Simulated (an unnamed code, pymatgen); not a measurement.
# Powder indexing, worked

A single-phase powder gives the lines below with neutrons of λ = 1.594 Å. Its formula is Sc3CrN.

Simulated with pymatgen: kinematic powder neutron diffraction, constant wavelength, bound coherent scattering lengths of natural elements, Lorentz factor 1/(sin² θ cos θ), nuclear scattering alone; no thermal factor. Listed are lines of intensity 1 or more between 10° and 90°.

| 2θ (°) | I |
| --- | --- |
| 20.630 | 45.8 |
| 36.135 | 62.9 |
| 41.969 | 92.3 |
| 47.205 | 39.3 |
| 60.856 | 100.0 |
| 64.984 | 29.6 |
| 72.865 | 60.8 |
| 76.673 | 48.9 |
| 80.423 | 18.1 |

Q: What are the crystal system, the lattice parameters and the possible space groups?

Take 1/d² = (2 sin θ/λ)² for each line. The values are whole multiples N of one number, 0.050475 Å⁻², so the metric is cubic with N = h² + k² + l².

| 2θ (°) | 1/d² (Å⁻²) | N | hkl | a = d√N (Å) |
| --- | --- | --- | --- | --- |
| 20.630 | 0.05048 | 1 | 100 | 4.4510 |
| 36.135 | 0.15142 | 3 | 111 | 4.4511 |
| 41.969 | 0.20190 | 4 | 200 | 4.4511 |
| 47.205 | 0.25238 | 5 | 210 | 4.4510 |
| 60.856 | 0.40380 | 8 | 220 | 4.4510 |
| 64.984 | 0.45428 | 9 | 221, 300 | 4.4510 |
| 72.865 | 0.55523 | 11 | 311 | 4.4510 |
| 76.673 | 0.60570 | 12 | 222 | 4.4510 |
| 80.423 | 0.65618 | 13 | 320 | 4.4510 |

Cell: a = 4.4510 Å; volume 88.2 Å³.

In the true structure no condition holds for general hkl: the lattice is primitive. The space group sets no further condition on zones or rows. Absences alone leave P23, Pm-3, P432, P-43m and Pm-3m; intensities must choose among them.

In the model, 1 formula unit of Sc3CrN fills the cell, 17.6 Å³ a site, density 3.78 g/cm³.

The structure behind the pattern is Sc₃CrN in Pm-3m (no. 221):

```
site  atom    x    y    z
  1a    Cr    0    0    0
  3c    Sc  1/2    0  1/2
  1b     N  1/2  1/2  1/2
```

A made-up structure: cell and coordinates come from a PBE relaxation of a made-up starting structure.

Wall times of the underlying runs (Sc3CrN), all on 4 threads of Arm Neoverse V2, shared host:

| program | run | level | atoms | k-mesh | cutoff | wall time |
| --- | --- | --- | --- | --- | --- | --- |
| pymatgen | neutron powder pattern | – | – | – | – | 1.4 s |
| unnamed code | cell relaxation | PBE, spin-polarised | 5 | 6×6×6 | 420 eV | 17 s |

[Logs are printed without paths, hosts, clocks, repeated set-up lines and the standing remarks that a program may print on its own settings, such as how far it seeks lower states.]

[A formula made up here can match a known compound.]
